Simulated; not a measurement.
# ZrGe (model cell, started as zinc blende), mode at q = (0.25, -0.5, -0.25) of 30.5i cm⁻¹, pattern of space group no. 121: energy from the parent against largest atomic shift, fitted and tested on a withheld row

System: ZrGe (model cell, started as zinc blende), mode at q = (0.25, -0.5, -0.25) of 30.5i cm⁻¹, pattern of space group no. 121, 4 Zr and 4 Ge in the cell. Cell as run: a = 5.999, b = 5.999, c = 7.347 Å, angles 65.9, 65.9, 90.0°, 8 atoms. From the study “ZrGe (model cell, started as zinc blende): a soft mode frozen in”.

Method: DFT LDA, scalar-relativistic, plane waves, PAW. Settings shared by all rows: cutoff 420 eV, Gaussian occupations, smearing width 0.1 eV. Each path keeps the symmetry of its pattern, so a lower phase may lie along a pattern not tried. The starting cell was built on a prototype and not taken from a measurement, so the phase need not exist.

Computed values, one withheld:

```csv
largest atomic shift (Å),energy from the parent (meV/atom)
0,0.00
0.04,-0.11
0.08,-0.46
0.14,?
0.22,-4.56
0.32,-9.52
0.45,-13.72
0.6,-8.25
```

Q: Fit the rows given and predict the energy from the parent at largest atomic shift = 0.14 Å.

**Law.** Measured from the parent, where it is zero, the energy is expanded in even powers of the amplitude, as for a mode whose two signs are alike. In symbols, E = c2 u² + c4 u⁴ + c6 u⁶, with energy from the parent in meV/atom.

**Fit.** Least squares on 6 rows gives c2 = -107.312, c4 = 140.193 and c6 = 261.979.

```csv
largest atomic shift (Å),computed,fit,computed − fit
0.04,-0.11,-0.171,0.061
0.08,-0.46,-0.681,0.221
0.22,-4.56,-4.836,0.276
0.32,-9.52,-9.237,-0.283
0.45,-13.72,-13.806,0.086
0.6,-8.25,-8.240,-0.010
```

The quadratic term is negative, so the parent is unstable along this mode; the fit's minimum lies at u = 0.482 Å, 14.1 meV/atom down.

**Prediction.** At largest atomic shift = 0.14 Å the law predicts -2.047 meV/atom. The computed value is -1.61 meV/atom, 0.437 above the prediction. The row lies between fitted rows, so this is an interpolation. The miss is 2.3 times the rms residual of the fit, 0.190.

So the prediction fails: the law follows the fitted rows but not this one.

Wall times in the study that this comes from, which may hold more runs than are used here (LDA, ZrGe, cutoff 420 eV), all on 4 threads of Arm Neoverse V1, shared host:

| run | atoms | k-mesh | q-mesh | runs | wall time |
| --- | --- | --- | --- | --- | --- |
| SCF | 2 | 6×6×6 | – | 1 | 0.57 s |
| cell relaxation | 2 | 12×12×12 | – | 2 | 4.1 to 8.7 s each |
| DFPT phonons | 2 | 12×12×12 | – | 1 | 14 s |
| DFPT phonons | 2 | 12×12×12 | 4×4×4 | 1 | 8.1 min |
| SCF | 8 | 8×8×8 | – | 17 | 17 to 23 s each |
| cell relaxation | 8 | 8×8×8 | – | 1 | 8.8 min |
| cell relaxation | 2 | 16×16×16 | – | 1 | 26 s |
| DFPT phonons | 2 | 16×16×16 | – | 1 | 63 s |

[Logs are printed without paths, hosts, clocks, repeated set-up lines and the standing remarks that a program may print on its own settings, such as how far it seeks lower states.]

[Hosts, paths, dates, database ids (printed as entryN), source tags and the programs' standing remarks are cut or masked in the printed files.]
